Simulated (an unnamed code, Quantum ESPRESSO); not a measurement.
# Charging Ag(111), 4 layers, one monolayer of Li on fcc sites, part 5 of 7

Aim: potential against charge for Ag(111), 4 layers, one monolayer of Li on fcc sites facing a metal electrode, and the capacitance that follows.

Quantum ESPRESSO 7.5; plane-wave DFT, PBE, GBRV ultrasoft pseudopotentials; geometry by the unnamed code with PAW datasets.

So far. Step 10 (Ground state: charge 0.0435 e): The electrode's potential over the Fermi level goes from 5.095 to 6.745 eV, the far face's from 4.490 to 4.500 eV. Step 10 (Ground state: charge 0.0435 e): Gauss's law asks for a slope of 180.95 q/A = 1.087 eV/Å in the gap; the run gives 1.087.

## (12) SCF with pw.x: constant Fermi level -4.0 eV

GC-SCF turns the question round: the Fermi level is set (gcscf_mu, against the electrode) and the charge is found.

The input, mu0.in:

```
&control
  prefix = 'mu0'
  outdir = './out'
  pseudo_dir = './pseudo'
  calculation = 'scf'
  tprnfor = .true.
/
&system
  ibrav = 0
  nat = 5
  ntyp = 2
  ecutwfc = 40
  ecutrho = 200
  occupations = 'smearing'
  smearing = 'mv'
  degauss = 0.02
  assume_isolated = 'esm'
  esm_bc = 'bc3'
  lgcscf = .true.
  gcscf_mu = -4.0
  gcscf_conv_thr = 0.001
/
&electrons
  conv_thr = 1e-09
  mixing_beta = 0.2
  electron_maxstep = 160
  mixing_mode = 'TF'
  diagonalization = 'rmm-davidson'
  diago_rmm_conv = .false.
  diago_full_acc = .true.
/
ATOMIC_SPECIES
  Ag  107.8682  ag_pbe_v1.4.uspp.F.UPF
  Li  6.9400  li_pbe_v1.4.uspp.F.UPF
CELL_PARAMETERS angstrom
  2.89206673507891 0.00000000002887 0.00000000000000
  1.44603336751446 2.50460326203269 0.00000000000000
  0.00000000000000 0.00000000000000 25.08408780300000
ATOMIC_POSITIONS crystal
  Ag  -0.000000000000 -0.000000000000 -0.069349329599
  Ag  0.333333333333 0.333333333333 0.024788540601
  Ag  0.666666666667 0.666666666667 0.120429363298
  Ag  -0.000000000000 -0.000000000000 0.217588327960
  Li  0.333333333333 0.333333333333 0.302174220258
K_POINTS automatic
  12 12 1 0 0 0
```

On the command line:

```console
OMP_NUM_THREADS=1 mpirun -n 4 pw.x -nk 4 -in mu0.in > mu0.out
```

Output:

```text
[banner, memory and clock lines left out]
Program PWSCF v.7.5 starts

          URL

     Message from routine iosys:
     eigenvalues have to be converged: diago_rmm_conv=.TRUE.
     Message from routine setup:
     using ibrav=0 with symmetry is DISCOURAGED, use correct ibrav instead

     G-vector sticks info

     bravais-lattice index     =            0
     lattice parameter (alat)  =       5.4652  a.u.
     unit-cell volume          =    1226.1459 (a.u.)^3
     number of atoms/cell      =            5
     number of atomic types    =            2
     number of electrons       =        79.00
     number of Kohn-Sham states=           48
     kinetic-energy cutoff     =      40.0000  Ry
     charge density cutoff     =     200.0000  Ry
     scf convergence threshold =      1.0E-09
     mixing beta               =       0.2000
     number of iterations used =            8  TF        mixing
     Exchange-correlation=  SLA  PW   PBX  PBC
                           (   1   4   3   4   0   0   0)

     Effective Screening Medium Method
     Boundary Conditions: Vacuum-Slab-Metal
     total charge in unit cell        =   0.0000
     grid points for fit at edges     =        4

     >>>>> Grand-Canonical SCF is activated <<<<<
     Initial Total Charge  =     0.000000 e
     Target Fermi Energy   =    -4.000000 eV
     Thr. of Fermi Energy  =     0.001000 eV
     Wave-shift of Kerker  =     0.400000 bohr^-1
     Wave-shift of Hartree =     1.500000 bohr^-1
     Mixing Rate of Fermi  =     0.050000

     celldm(1)=   5.465214  celldm(2)=   0.000000  celldm(3)=   0.000000
     celldm(4)=   0.000000  celldm(5)=   0.000000  celldm(6)=   0.000000

     crystal axes: (cart. coord. in units of alat)
               a(1) = (   1.000000   0.000000   0.000000 )
               a(2) = (   0.500000   0.866025   0.000000 )
               a(3) = (   0.000000   0.000000   8.673413 )

     reciprocal axes: (cart. coord. in units 2 pi/alat)
               b(1) = (  1.000000 -0.577350  0.000000 )
               b(2) = ( -0.000000  1.154701  0.000000 )
               b(3) = (  0.000000  0.000000  0.115295 )

     PseudoPot. # 1 for Ag read from file:
     ./pseudo/ag_pbe_v1.4.uspp.F.UPF
     Pseudo is Ultrasoft + core correction, Zval = 19.0
     Generated by new atomic code, or converted to UPF format
     Using radial grid of  887 points,  6 beta functions with:
                l(1) =   0
                l(2) =   0
                l(3) =   1
                l(4) =   1
                l(5) =   2
                l(6) =   2
     Q(r) pseudized with  6 coefficients,  rinner =    1.300   1.300   1.300
                                                       1.300   1.300

     PseudoPot. # 2 for Li read from file:
     ./pseudo/li_pbe_v1.4.uspp.F.UPF
     Pseudo is Ultrasoft, Zval =  3.0
[...]
number of k points=    19  Marzari-Vanderbilt smearing, width (Ry)=  0.0200
                       cart. coord. in units 2pi/alat
        k(    1) = (   0.0000000   0.0000000   0.0000000), wk =   0.0138889
        k(    2) = (  -0.0000000   0.0962250   0.0000000), wk =   0.0833333
        k(    3) = (  -0.0000000   0.1924501   0.0000000), wk =   0.0833333
        k(    4) = (  -0.0000000   0.2886751   0.0000000), wk =   0.0833333
        k(    5) = (  -0.0000000   0.3849002   0.0000000), wk =   0.0833333
        k(    6) = (  -0.0000000   0.4811252   0.0000000), wk =   0.0833333
        k(    7) = (   0.0000000  -0.5773503   0.0000000), wk =   0.0416667
        k(    8) = (   0.0833333   0.1443376   0.0000000), wk =   0.0833333
        k(    9) = (   0.0833333   0.2405626   0.0000000), wk =   0.1666667
        k(   10) = (   0.0833333   0.3367877   0.0000000), wk =   0.1666667
        k(   11) = (   0.0833333   0.4330127   0.0000000), wk =   0.1666667
        k(   12) = (   0.0833333  -0.6254628   0.0000000), wk =   0.1666667
        k(   13) = (   0.1666667   0.2886751   0.0000000), wk =   0.0833333
        k(   14) = (   0.1666667   0.3849002   0.0000000), wk =   0.1666667
        k(   15) = (   0.1666667  -0.6735753   0.0000000), wk =   0.1666667
        k(   16) = (   0.1666667  -0.5773503   0.0000000), wk =   0.0833333
        k(   17) = (   0.2500000  -0.7216878   0.0000000), wk =   0.0833333
        k(   18) = (   0.2500000  -0.6254628   0.0000000), wk =   0.1666667
        k(   19) = (   0.3333333  -0.5773503   0.0000000), wk =   0.0277778

     Dense  grid:    58797 G-vectors     FFT dimensions: (  25,  25, 216)

     Smooth grid:    41495 G-vectors     FFT dimensions: (  24,  24, 192)

     Initial potential from superposition of free atoms

     starting charge      76.5491, renormalised to      79.0000

     negative rho (up, down):  2.191E-03 0.000E+00
     Starting wfcs are   57 randomized atomic wfcs

     Self-consistent Calculation

     iteration #  1     ecut=    40.00 Ry     beta= 0.20
     Davidson diagonalization with overlap
     c_bands:  1 eigenvalues not converged
     ethr =  1.00E-05,  avg # of iterations =146.5

     negative rho (up, down):  9.585E-02 0.000E+00

     total energy              =    -968.37588645 Ry
     estimated scf accuracy    <      60.03821247 Ry

     total charge of GC-SCF    =       0.05481952 e
     the Fermi energy          =      24.54854592 eV
                        (error :      28.54854592 eV)

     iteration #  2     ecut=    40.00 Ry     beta= 0.20
     Davidson diagonalization with overlap
     c_bands:  3 eigenvalues not converged
     ethr =  1.00E-05,  avg # of iterations =170.2

     negative rho (up, down):  1.074E-01 0.000E+00

     total energy              =    -998.17911802 Ry
     estimated scf accuracy    <      44.80963431 Ry

     total charge of GC-SCF    =      -0.09087306 e
     the Fermi energy          =    -100.89944255 eV
                        (error :      96.89944255 eV)

     iteration #  3     ecut=    40.00 Ry     beta= 0.20
     RMM-DIIS diagonalization

 %%%%%%%%%%%%%%%%%%%%%%%%%%%%%%%%%%%%%%%%%%%%%%%%%%%%%%%%%%%%%%%%%%%%%%%%%%%%%%
     Error in routine c_bands (1):
     too many bands are not converged
 %%%%%%%%%%%%%%%%%%%%%%%%%%%%%%%%%%%%%%%%%%%%%%%%%%%%%%%%%%%%%%%%%%%%%%%%%%%%%%

     stopping ...
[the rest left out]
```

The program stopped the run after its cycles had begun.

The message: “c_bands (1): too many bands are not converged”. The eigensolver gave up; a looser start, smaller mixing or the cg solver usually get past it.

## (13) Ground state: constant Fermi level -3.0 eV

mu1.in, as its differences from the input of step 12:

```diff
@@ -1,3 +1,3 @@
 &control
-  prefix = 'mu0'
+  prefix = 'mu1'
   outdir = './out'
@@ -19,3 +19,3 @@
   lgcscf = .true.
-  gcscf_mu = -4.0
+  gcscf_mu = -3.0
   gcscf_conv_thr = 0.001
```

On the command line:

```console
OMP_NUM_THREADS=1 mpirun -n 4 pw.x -nk 4 -in mu1.in > mu1.out
```

Output:

```text
[banner, memory and clock lines left out]
Program PWSCF v.7.5 starts

          URL

     Message from routine iosys:
     eigenvalues have to be converged: diago_rmm_conv=.TRUE.
     Message from routine setup:
     using ibrav=0 with symmetry is DISCOURAGED, use correct ibrav instead

     G-vector sticks info

     bravais-lattice index     =            0
     lattice parameter (alat)  =       5.4652  a.u.
     unit-cell volume          =    1226.1459 (a.u.)^3
     number of atoms/cell      =            5
     number of atomic types    =            2
     number of electrons       =        79.00
     number of Kohn-Sham states=           48
     kinetic-energy cutoff     =      40.0000  Ry
     charge density cutoff     =     200.0000  Ry
     scf convergence threshold =      1.0E-09
     mixing beta               =       0.2000
     number of iterations used =            8  TF        mixing
     Exchange-correlation=  SLA  PW   PBX  PBC
                           (   1   4   3   4   0   0   0)

     Effective Screening Medium Method
     Boundary Conditions: Vacuum-Slab-Metal
     total charge in unit cell        =   0.0000
     grid points for fit at edges     =        4

     >>>>> Grand-Canonical SCF is activated <<<<<
     Initial Total Charge  =     0.000000 e
     Target Fermi Energy   =    -3.000000 eV
     Thr. of Fermi Energy  =     0.001000 eV
     Wave-shift of Kerker  =     0.400000 bohr^-1
     Wave-shift of Hartree =     1.500000 bohr^-1
     Mixing Rate of Fermi  =     0.050000

     celldm(1)=   5.465214  celldm(2)=   0.000000  celldm(3)=   0.000000
     celldm(4)=   0.000000  celldm(5)=   0.000000  celldm(6)=   0.000000

     crystal axes: (cart. coord. in units of alat)
               a(1) = (   1.000000   0.000000   0.000000 )
               a(2) = (   0.500000   0.866025   0.000000 )
               a(3) = (   0.000000   0.000000   8.673413 )

     reciprocal axes: (cart. coord. in units 2 pi/alat)
               b(1) = (  1.000000 -0.577350  0.000000 )
               b(2) = ( -0.000000  1.154701  0.000000 )
               b(3) = (  0.000000  0.000000  0.115295 )

     PseudoPot. # 1 for Ag read from file:
     ./pseudo/ag_pbe_v1.4.uspp.F.UPF
     Pseudo is Ultrasoft + core correction, Zval = 19.0
     Generated by new atomic code, or converted to UPF format
     Using radial grid of  887 points,  6 beta functions with:
                l(1) =   0
                l(2) =   0
                l(3) =   1
                l(4) =   1
                l(5) =   2
                l(6) =   2
     Q(r) pseudized with  6 coefficients,  rinner =    1.300   1.300   1.300
                                                       1.300   1.300

     PseudoPot. # 2 for Li read from file:
     ./pseudo/li_pbe_v1.4.uspp.F.UPF
     Pseudo is Ultrasoft, Zval =  3.0
[...]
number of k points=    19  Marzari-Vanderbilt smearing, width (Ry)=  0.0200
                       cart. coord. in units 2pi/alat
        k(    1) = (   0.0000000   0.0000000   0.0000000), wk =   0.0138889
        k(    2) = (  -0.0000000   0.0962250   0.0000000), wk =   0.0833333
        k(    3) = (  -0.0000000   0.1924501   0.0000000), wk =   0.0833333
        k(    4) = (  -0.0000000   0.2886751   0.0000000), wk =   0.0833333
        k(    5) = (  -0.0000000   0.3849002   0.0000000), wk =   0.0833333
        k(    6) = (  -0.0000000   0.4811252   0.0000000), wk =   0.0833333
        k(    7) = (   0.0000000  -0.5773503   0.0000000), wk =   0.0416667
        k(    8) = (   0.0833333   0.1443376   0.0000000), wk =   0.0833333
        k(    9) = (   0.0833333   0.2405626   0.0000000), wk =   0.1666667
        k(   10) = (   0.0833333   0.3367877   0.0000000), wk =   0.1666667
        k(   11) = (   0.0833333   0.4330127   0.0000000), wk =   0.1666667
        k(   12) = (   0.0833333  -0.6254628   0.0000000), wk =   0.1666667
        k(   13) = (   0.1666667   0.2886751   0.0000000), wk =   0.0833333
        k(   14) = (   0.1666667   0.3849002   0.0000000), wk =   0.1666667
        k(   15) = (   0.1666667  -0.6735753   0.0000000), wk =   0.1666667
        k(   16) = (   0.1666667  -0.5773503   0.0000000), wk =   0.0833333
        k(   17) = (   0.2500000  -0.7216878   0.0000000), wk =   0.0833333
        k(   18) = (   0.2500000  -0.6254628   0.0000000), wk =   0.1666667
        k(   19) = (   0.3333333  -0.5773503   0.0000000), wk =   0.0277778

     Dense  grid:    58797 G-vectors     FFT dimensions: (  25,  25, 216)

     Smooth grid:    41495 G-vectors     FFT dimensions: (  24,  24, 192)

     Initial potential from superposition of free atoms

     starting charge      76.5491, renormalised to      79.0000

     negative rho (up, down):  2.191E-03 0.000E+00
     Starting wfcs are   57 randomized atomic wfcs

     Self-consistent Calculation

     iteration #  1     ecut=    40.00 Ry     beta= 0.20
     Davidson diagonalization with overlap
     c_bands:  1 eigenvalues not converged
     ethr =  1.00E-05,  avg # of iterations =146.5

     negative rho (up, down):  9.605E-02 0.000E+00

     total energy              =    -968.27377141 Ry
     estimated scf accuracy    <      60.09564103 Ry

     total charge of GC-SCF    =       0.05355037 e
     the Fermi energy          =      24.59854592 eV
                        (error :      27.59854592 eV)

     iteration #  2     ecut=    40.00 Ry     beta= 0.20
     Davidson diagonalization with overlap
     c_bands:  3 eigenvalues not converged
     ethr =  1.00E-05,  avg # of iterations =169.4

     negative rho (up, down):  1.075E-01 0.000E+00

     total energy              =    -997.93110161 Ry
     estimated scf accuracy    <      44.88995658 Ry

     total charge of GC-SCF    =      -0.09298945 e
     the Fermi energy          =    -100.79168392 eV
                        (error :      97.79168392 eV)

     iteration #  3     ecut=    40.00 Ry     beta= 0.20
     RMM-DIIS diagonalization

 %%%%%%%%%%%%%%%%%%%%%%%%%%%%%%%%%%%%%%%%%%%%%%%%%%%%%%%%%%%%%%%%%%%%%%%%%%%%%%
     Error in routine c_bands (1):
     too many bands are not converged
 %%%%%%%%%%%%%%%%%%%%%%%%%%%%%%%%%%%%%%%%%%%%%%%%%%%%%%%%%%%%%%%%%%%%%%%%%%%%%%

     stopping ...
[the rest left out]
```

The program stopped the run after its cycles had begun.

The message: “c_bands (1): too many bands are not converged”. The eigensolver gave up; a looser start, smaller mixing or the cg solver usually get past it.

(Part 5 of 7 ends here.)

[Logs are printed without paths, hosts, clocks, repeated set-up lines and the standing remarks that a program may print on its own settings, such as how far it seeks lower states.]

[Hosts, paths, dates, database ids (printed as entryN), source tags and the programs' standing remarks are cut or masked in the printed files.]

[Maps of the electrostatic potential energy from the unnamed code leave out the sawtooth potential of an applied field or a dipole correction, so their vacuum need not be flat; planar profiles and work functions include it.]
